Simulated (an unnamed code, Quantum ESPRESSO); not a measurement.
# Ba2SeO (invented, CuAu-ordered zincblende type): band edges in two programs

Wanted: the same band-edge quantities of Ba2SeO (invented, CuAu-ordered zincblende type) from two programs at one cell.

Method: DFT PBE, scalar-relativistic, plane waves, GBRV ultrasoft pseudopotentials, in the first sound run; inputs show where later runs differ, in Quantum ESPRESSO 7.5 and the unnamed code.

## Step 1: Starting point

Symmetry: P-4m2, No. 115, tetragonal system. The conventional cell has a = 4.685 Å, b = 4.685 Å, c = 6.542 Å, α = 90.00°, β = 90.00°, γ = 90.00°. Nearest to O lie 4 Ba at 2.65 Å. Nearest to Se lie 4 Ba at 3.11 Å. Nearest to Ba lie 2 O at 2.65 Å and 2 Se at 3.11 Å. Farther neighbours and most contacts between anions are not listed.

Structure file:

```cif
data_structure
_symmetry_space_group_name_H-M 'P-4m2'
_symmetry_Int_Tables_number 115
_cell_length_a 4.6854
_cell_length_b 4.6854
_cell_length_c 6.5423
_cell_angle_alpha 90.000
_cell_angle_beta 90.000
_cell_angle_gamma 90.000
_cell_volume 143.62
loop_
_atom_site_label
_atom_site_type_symbol
_atom_site_symmetry_multiplicity
_atom_site_Wyckoff_symbol
_atom_site_fract_x
_atom_site_fract_y
_atom_site_fract_z
_atom_site_occupancy
O1 O 1 a 0.00000 0.00000 0.00000 1
Se1 Se 1 c 0.50000 0.50000 0.50000 1
Ba1 Ba 2 g 0.00000 0.50000 0.18843 1
```

## Step 2: Ground state, Quantum ESPRESSO

The self-consistent density of the unstrained cell, on which its band runs build.

Input file scf.in:

```
&CONTROL
  calculation = 'scf'
  prefix      = 'x'
  outdir      = './tmp'
  pseudo_dir  = './pseudo'
  tprnfor     = .true.
  tstress     = .true.
/
&SYSTEM
  ibrav       = 0
  nat         = 4
  ntyp        = 3
  ecutwfc     = 45.0
  ecutrho     = 270.0
  occupations = 'fixed'
  nbnd        = 18
/
&ELECTRONS
  conv_thr         = 1.0d-12
  mixing_beta      = 0.7
  electron_maxstep = 100
/
ATOMIC_SPECIES
 O      15.9990  O.upf
 Se     78.9710  Se.upf
 Ba    137.3270  Ba.upf
CELL_PARAMETERS angstrom
     4.685353978    0.000000000    0.000000000
     0.000000000    4.685353978    0.000000000
     0.000000000    0.000000000    6.542255405
ATOMIC_POSITIONS crystal
 O      0.000000000   0.000000000   0.000000000
 Se     0.500000000   0.500000000   0.500000000
 Ba     0.000000000   0.500000000   0.188431435
 Ba     0.500000000   0.000000000   0.811568565
K_POINTS automatic
 6 6 4 0 0 0
```

Started as:

```bash
> OMP_NUM_THREADS=1 mpirun -n 4 pw.x -nk 4 -in scf.in > scf.out
```

Log:

```text
Program PWSCF v.7.5

     This program is part of the open-source Quantum ESPRESSO suite
     for quantum simulation of materials; please cite
         "P. Giannozzi et al., J. Phys.:Condens. Matter 21 395502 (2009);
         "P. Giannozzi et al., J. Phys.:Condens. Matter 29 465901 (2017);
         "P. Giannozzi et al., J. Chem. Phys. 152 154105 (2020);
     in publications or presentations arising from this work. More details at

     Message from routine setup:
     using ibrav=0 with symmetry is DISCOURAGED, use correct ibrav instead

     G-vector sticks info
     --------------------
     sticks:   dense  smooth     PW     G-vecs:    dense   smooth      PW
     Sum        1685    1117    333                72509    39545    6297

     Using Slab Decomposition

     bravais-lattice index     =            0
     lattice parameter (alat)  =       8.8540  a.u.
     unit-cell volume          =     969.1900 (a.u.)^3
     number of atoms/cell      =            4
     number of atomic types    =            3
     number of electrons       =        32.00
     number of Kohn-Sham states=           18
     kinetic-energy cutoff     =      45.0000  Ry
     charge density cutoff     =     270.0000  Ry
     scf convergence threshold =      1.0E-12
     mixing beta               =       0.7000
     number of iterations used =            8  plain     mixing
     Exchange-correlation= SLA  PW   PBE  PBE
                           (   1   4   3   4   0   0   0)

     celldm(1)=   8.854036  celldm(2)=   0.000000  celldm(3)=   0.000000
     celldm(4)=   0.000000  celldm(5)=   0.000000  celldm(6)=   0.000000

     crystal axes: (cart. coord. in units of alat)
               a(1) = (   1.000000   0.000000   0.000000 )
               a(2) = (   0.000000   1.000000   0.000000 )
               a(3) = (   0.000000   0.000000   1.396320 )

     reciprocal axes: (cart. coord. in units 2 pi/alat)
               b(1) = (  1.000000  0.000000  0.000000 )
               b(2) = (  0.000000  1.000000  0.000000 )
               b(3) = (  0.000000  0.000000  0.716168 )

     PseudoPot. # 1 for O  read from file:
     ./pseudo/O.upf
     Pseudo is Ultrasoft + core correction, Zval =  6.0
     Using radial grid of  737 points,  5 beta functions with:
                l(1) =   0
                l(2) =   0
                l(3) =   1
                l(4) =   1
                l(5) =   2
     Q(r) pseudized with  8 coefficients,  rinner =    0.900   0.900   0.900
                                                       0.900   0.900

     PseudoPot. # 2 for Se read from file:
     ./pseudo/Se.upf
     Pseudo is Ultrasoft + core correction, Zval =  6.0
     Using radial grid of  877 points,  6 beta functions with:
                l(1) =   0
                l(2) =   0
                l(3) =   1
                l(4) =   1
                l(5) =   2
                l(6) =   2
     Q(r) pseudized with  8 coefficients,  rinner =    1.300   1.300   1.300
                                                       1.300   1.300

     PseudoPot. # 3 for Ba read from file:
     ./pseudo/Ba.upf
     Pseudo is Ultrasoft + core correction, Zval = 10.0
     Using radial grid of  907 points,  7 beta functions with:
                l(1) =   0
                l(2) =   0
                l(3) =   1
                l(4) =   1
                l(5) =   2
                l(6) =   2
                l(7) =   3
     Q(r) pseudized with  6 coefficients,  rinner =    1.700   1.700   1.700
                                                       1.700   1.700   1.700
                                                       1.700

     atomic species   valence    mass     pseudopotential
     O                 6.00    15.99900     O ( 1.00)
     Se                6.00    78.97100     Se( 1.00)
     Ba               10.00   137.32700     Ba( 1.00)

      8 Sym. Ops. (no inversion) found

   Cartesian axes

     site n.     atom                  positions (alat units)
         1        O      tau(   1) = (   0.0000000   0.0000000   0.0000000  )
         2        Se     tau(   2) = (   0.5000000   0.5000000   0.6981602  )
         3        Ba     tau(   3) = (   0.0000000   0.5000000   0.2631107  )
         4        Ba     tau(   4) = (   0.5000000   0.0000000   1.1332098  )

     number of k points=    30
                       cart. coord. in units 2pi/alat
        k(    1) = (   0.0000000   0.0000000   0.0000000), wk =   0.0138889
        k(    2) = (   0.0000000   0.0000000   0.1790420), wk =   0.0277778
        k(    3) = (   0.0000000   0.0000000  -0.3580840), wk =   0.0138889
        k(    4) = (   0.0000000   0.1666667   0.0000000), wk =   0.0555556
        k(    5) = (   0.0000000   0.1666667   0.1790420), wk =   0.1111111
        k(    6) = (   0.0000000   0.1666667  -0.3580840), wk =   0.0555556
        k(    7) = (   0.0000000   0.3333333   0.0000000), wk =   0.0555556
        k(    8) = (   0.0000000   0.3333333   0.1790420), wk =   0.1111111
        k(    9) = (   0.0000000   0.3333333  -0.3580840), wk =   0.0555556
        k(   10) = (   0.0000000  -0.5000000   0.0000000), wk =   0.0277778
        k(   11) = (   0.0000000  -0.5000000   0.1790420), wk =   0.0555556
        k(   12) = (   0.0000000  -0.5000000  -0.3580840), wk =   0.0277778
        k(   13) = (   0.1666667   0.1666667   0.0000000), wk =   0.0555556
        k(   14) = (   0.1666667   0.1666667   0.1790420), wk =   0.1111111
        k(   15) = (   0.1666667   0.1666667  -0.3580840), wk =   0.0555556
        k(   16) = (   0.1666667   0.3333333   0.0000000), wk =   0.1111111
[...]
k(   23) = (   0.3333333   0.3333333   0.1790420), wk =   0.1111111
        k(   24) = (   0.3333333   0.3333333  -0.3580840), wk =   0.0555556
        k(   25) = (   0.3333333  -0.5000000   0.0000000), wk =   0.0555556
        k(   26) = (   0.3333333  -0.5000000   0.1790420), wk =   0.1111111
        k(   27) = (   0.3333333  -0.5000000  -0.3580840), wk =   0.0555556
        k(   28) = (  -0.5000000  -0.5000000   0.0000000), wk =   0.0138889
        k(   29) = (  -0.5000000  -0.5000000   0.1790420), wk =   0.0277778
        k(   30) = (  -0.5000000  -0.5000000  -0.3580840), wk =   0.0138889

     Dense  grid:    72509 G-vectors     FFT dimensions: (  48,  48,  72)

     Smooth grid:    39545 G-vectors     FFT dimensions: (  40,  40,  54)

     Initial potential from superposition of free atoms

     starting charge      31.9699, renormalised to      32.0000

     negative rho (up, down):  1.893E-01 0.000E+00
     Starting wfcs are   34 randomized atomic wfcs

     per-process dynamical memory:    67.6 Mb

     Self-consistent Calculation

[...]
total energy              =    -216.92213101 Ry
     estimated scf accuracy    <       0.00000014 Ry

     iteration # 11     ecut=    45.00 Ry     beta= 0.70
     Davidson diagonalization with overlap
     ethr =  4.34E-10,  avg # of iterations =  2.1

     negative rho (up, down):  1.703E-01 0.000E+00

     total energy              =    -216.92213104 Ry
     estimated scf accuracy    <          6.7E-10 Ry

     iteration # 12     ecut=    45.00 Ry     beta= 0.70
     Davidson diagonalization with overlap
     ethr =  2.08E-12,  avg # of iterations =  5.3

     negative rho (up, down):  1.703E-01 0.000E+00

     total energy              =    -216.92213104 Ry
     estimated scf accuracy    <          3.3E-10 Ry

     iteration # 13     ecut=    45.00 Ry     beta= 0.70
     Davidson diagonalization with overlap
     ethr =  1.02E-12,  avg # of iterations =  3.7

     negative rho (up, down):  1.703E-01 0.000E+00

     total energy              =    -216.92213104 Ry
     estimated scf accuracy    <          5.4E-10 Ry

     iteration # 14     ecut=    45.00 Ry     beta= 0.70
     Davidson diagonalization with overlap
     ethr =  1.02E-12,  avg # of iterations =  2.7

     negative rho (up, down):  1.703E-01 0.000E+00

     total energy              =    -216.92213104 Ry
     estimated scf accuracy    <          1.9E-11 Ry

     iteration # 15     ecut=    45.00 Ry     beta= 0.70
     Davidson diagonalization with overlap
     ethr =  1.00E-13,  avg # of iterations =  3.7

     negative rho (up, down):  1.703E-01 0.000E+00

     total energy              =    -216.92213104 Ry
     estimated scf accuracy    <          4.5E-12 Ry

     iteration # 16     ecut=    45.00 Ry     beta= 0.70
     Davidson diagonalization with overlap
     ethr =  1.00E-13,  avg # of iterations =  1.0

     negative rho (up, down):  1.703E-01 0.000E+00

     End of self-consistent calculation

          k = 0.0000 0.0000 0.0000 (  4911 PWs)   bands (ev):

   -21.5909 -21.4895 -10.5321  -7.2593  -6.9924  -6.9924  -6.6958  -6.5733
    -6.5733  -5.2940   3.2326   3.5806   3.6496   3.6496   4.5209   4.5209
     6.3527   7.7763

          k = 0.0000 0.0000 0.1790 (  4974 PWs)   bands (ev):

   -21.5879 -21.4926 -10.5280  -7.3103  -6.9834  -6.9834  -6.6760  -6.5835
    -6.5835  -5.2462   3.1574   3.4189   3.7301   3.7301   4.4017   4.4017
     6.9299   7.8999

          k = 0.0000 0.0000-0.3581 (  4954 PWs)   bands (ev):

   -21.5847 -21.4958 -10.5239  -7.3566  -6.9740  -6.9740  -6.6600  -6.5943
    -6.5943  -5.1990   3.0201   3.3605   3.8514   3.8514   4.2430   4.2430
     7.6628   8.2563

          k = 0.0000 0.1667 0.0000 (  4955 PWs)   bands (ev):

   -21.5809 -21.4930 -10.5871  -7.3102  -7.0720  -6.9730  -6.6982  -6.5850
    -6.4559  -5.2449   3.2371   3.6283   3.6685   3.7072   4.3561   4.4697
     6.6577   8.0206

          k = 0.0000 0.1667 0.1790 (  4956 PWs)   bands (ev):

   -21.5783 -21.4956 -10.5846  -7.4063  -6.9752  -6.9656  -6.7025  -6.5932
    -6.4585  -5.2311   3.2440   3.4621   3.7282   3.7920   4.2622   4.3633
     7.1140   8.1905

          k = 0.0000 0.1667-0.3581 (  4976 PWs)   bands (ev):

   -21.5755 -21.4984 -10.5820  -7.4722  -6.9578  -6.9004  -6.7176  -6.6018
    -6.4587  -5.2169   3.1931   3.4024   3.8138   3.8992   4.1161   4.2329
     7.8735   8.0895

          k = 0.0000 0.3333 0.0000 (  4951 PWs)   bands (ev):

   -21.5559 -21.5048 -10.6941  -7.4297  -7.1330  -6.9292  -6.7148  -6.6134
    -6.2726  -5.1732   3.3093   3.7060   3.7165   3.8414   4.0446   4.3696
     7.1715   8.7316

          k = 0.0000 0.3333 0.1790 (  4941 PWs)   bands (ev):

   -21.5544 -21.5063 -10.6941  -7.5618  -6.9541  -6.9258  -6.7134  -6.6166
    -6.2803  -5.2216   3.4076   3.6378   3.7201   3.8783   4.0232   4.2910
     7.3823   8.6809

          k = 0.0000 0.3333-0.3581 (  4942 PWs)   bands (ev):

[...]
7.6590   8.5509

          k = 0.0000-0.5000 0.0000 (  4930 PWs)   bands (ev):

[...]
7.5719   8.4636

          k = 0.0000-0.5000 0.1790 (  4930 PWs)   bands (ev):

[...]
7.5748   8.8598

          k = 0.0000-0.5000-0.3581 (  4944 PWs)   bands (ev):

[...]
7.5411   9.0450

          k = 0.1667 0.1667 0.0000 (  4951 PWs)   bands (ev):

[...]
6.8928   8.1969

          k = 0.1667 0.1667 0.1790 (  4948 PWs)   bands (ev):

[...]
7.2636   8.4157

          k = 0.1667 0.1667-0.3581 (  4954 PWs)   bands (ev):

[...]
k = 0.1667 0.3333 0.0000 (  4950 PWs)   bands (ev):

[...]
k = 0.1667 0.3333 0.1790 (  4935 PWs)   bands (ev):

[...]
k = 0.1667 0.3333-0.3581 (  4936 PWs)   bands (ev):

[...]
k = 0.1667-0.5000 0.0000 (  4916 PWs)   bands (ev):

[...]
k = 0.1667-0.5000 0.1790 (  4926 PWs)   bands (ev):

[...]
k = 0.1667-0.5000-0.3581 (  4936 PWs)   bands (ev):

[...]
k = 0.3333 0.3333 0.0000 (  4944 PWs)   bands (ev):

[...]
k = 0.3333 0.3333 0.1790 (  4931 PWs)   bands (ev):

[...]
7.4090   8.4262

          k = 0.3333 0.3333-0.3581 (  4938 PWs)   bands (ev):

[...]
7.5040   8.5811

          k = 0.3333-0.5000 0.0000 (  4922 PWs)   bands (ev):

[...]
7.5248   8.3047

          k = 0.3333-0.5000 0.1790 (  4924 PWs)   bands (ev):

[...]
7.5152   8.3281

          k = 0.3333-0.5000-0.3581 (  4924 PWs)   bands (ev):

   -21.5176 -21.5163 -10.8949  -7.5844  -7.2324  -6.8832  -6.8331  -6.5735
    -5.9183  -5.1340   3.5614   3.6395   3.8867   3.8991   4.1186   4.3440
     7.5121   8.4234

          k =-0.5000-0.5000 0.0000 (  4972 PWs)   bands (ev):

   -21.5136 -21.5136 -10.9435  -7.7868  -6.9298  -6.8792  -6.8792  -6.5708
    -5.8613  -5.2289   3.1670   3.1670   4.1052   4.2146   4.2146   4.4449
     7.6638   8.1390

          k =-0.5000-0.5000 0.1790 (  4900 PWs)   bands (ev):

   -21.5136 -21.5136 -10.9429  -7.7014  -7.0785  -6.8825  -6.8825  -6.5824
    -5.8498  -5.1555   3.3306   3.3306   4.1132   4.1132   4.1141   4.4453
     7.6506   8.1827

          k =-0.5000-0.5000-0.3581 (  4960 PWs)   bands (ev):

   -21.5136 -21.5136 -10.9422  -7.5510  -7.2860  -6.8858  -6.8858  -6.5936
    -5.8386  -5.0881   3.5933   3.5933   3.9141   3.9141   4.1231   4.4455
     7.6385   8.1593

     highest occupied, lowest unoccupied level (ev):     4.5209    6.3527

!    total energy              =    -216.92213104 Ry
     estimated scf accuracy    <          9.5E-13 Ry

     The total energy is the sum of the following terms:
     one-electron contribution =     -48.33403170 Ry
     hartree contribution      =      37.01566739 Ry
     xc contribution           =     -92.63350260 Ry
     ewald contribution        =    -112.97026413 Ry

     convergence has been achieved in  16 iterations

     negative rho (up, down):  1.703E-01 0.000E+00

     Forces acting on atoms (cartesian axes, Ry/au):

     atom    1 type  1   force =     0.00000000    0.00000000    0.00000000
     atom    2 type  2   force =     0.00000000    0.00000000    0.00000000
     atom    3 type  3   force =     0.00000000    0.00000000    0.00001172
     atom    4 type  3   force =     0.00000000    0.00000000   -0.00001172

     Total force =     0.000017     Total SCF correction =     0.000001

     Computing stress (Cartesian axis) and pressure

     negative rho (up, down):  1.703E-01 0.000E+00
          total   stress  (Ry/bohr**3)                   (kbar)     P=        0.14
   0.00000091   0.00000000   0.00000000            0.13        0.00        0.00
   0.00000000   0.00000091   0.00000000            0.00        0.13        0.00
   0.00000000   0.00000000   0.00000103            0.00        0.00        0.15

     Writing all to output data dir ./tmp/x.save/ :
     XML data file, charge density, pseudopotentials, collected wavefunctions

   JOB DONE.
```

The job ended after 35 s (4 MPI ranks of Arm Neoverse V1, shared host; peak memory 0.22 GiB; 2.3 min of CPU time).

This step gave:

```
free energy                  : -2951.3759 eV
energy per atom              : -737.8440 eV
volume per atom              : 35.90 Å³
pressure                     : 0.01367 GPa
gap on the ground-state mesh : 1.832 eV
```

At this level the gap is 1.83 eV on the k-mesh of the self-consistent run, which can miss the band edges.

(Part 1 of 5 ends here.)

[Launcher and loader lines and one remark on files are left out of these logs.]

[Logs are printed without paths, hosts, clocks, repeated set-up lines and the standing remarks that a program may print on its own settings, such as how far it seeks lower states.]

[Hosts, paths, dates, database ids (printed as entryN), source tags and the programs' standing remarks are cut or masked in the printed files.]
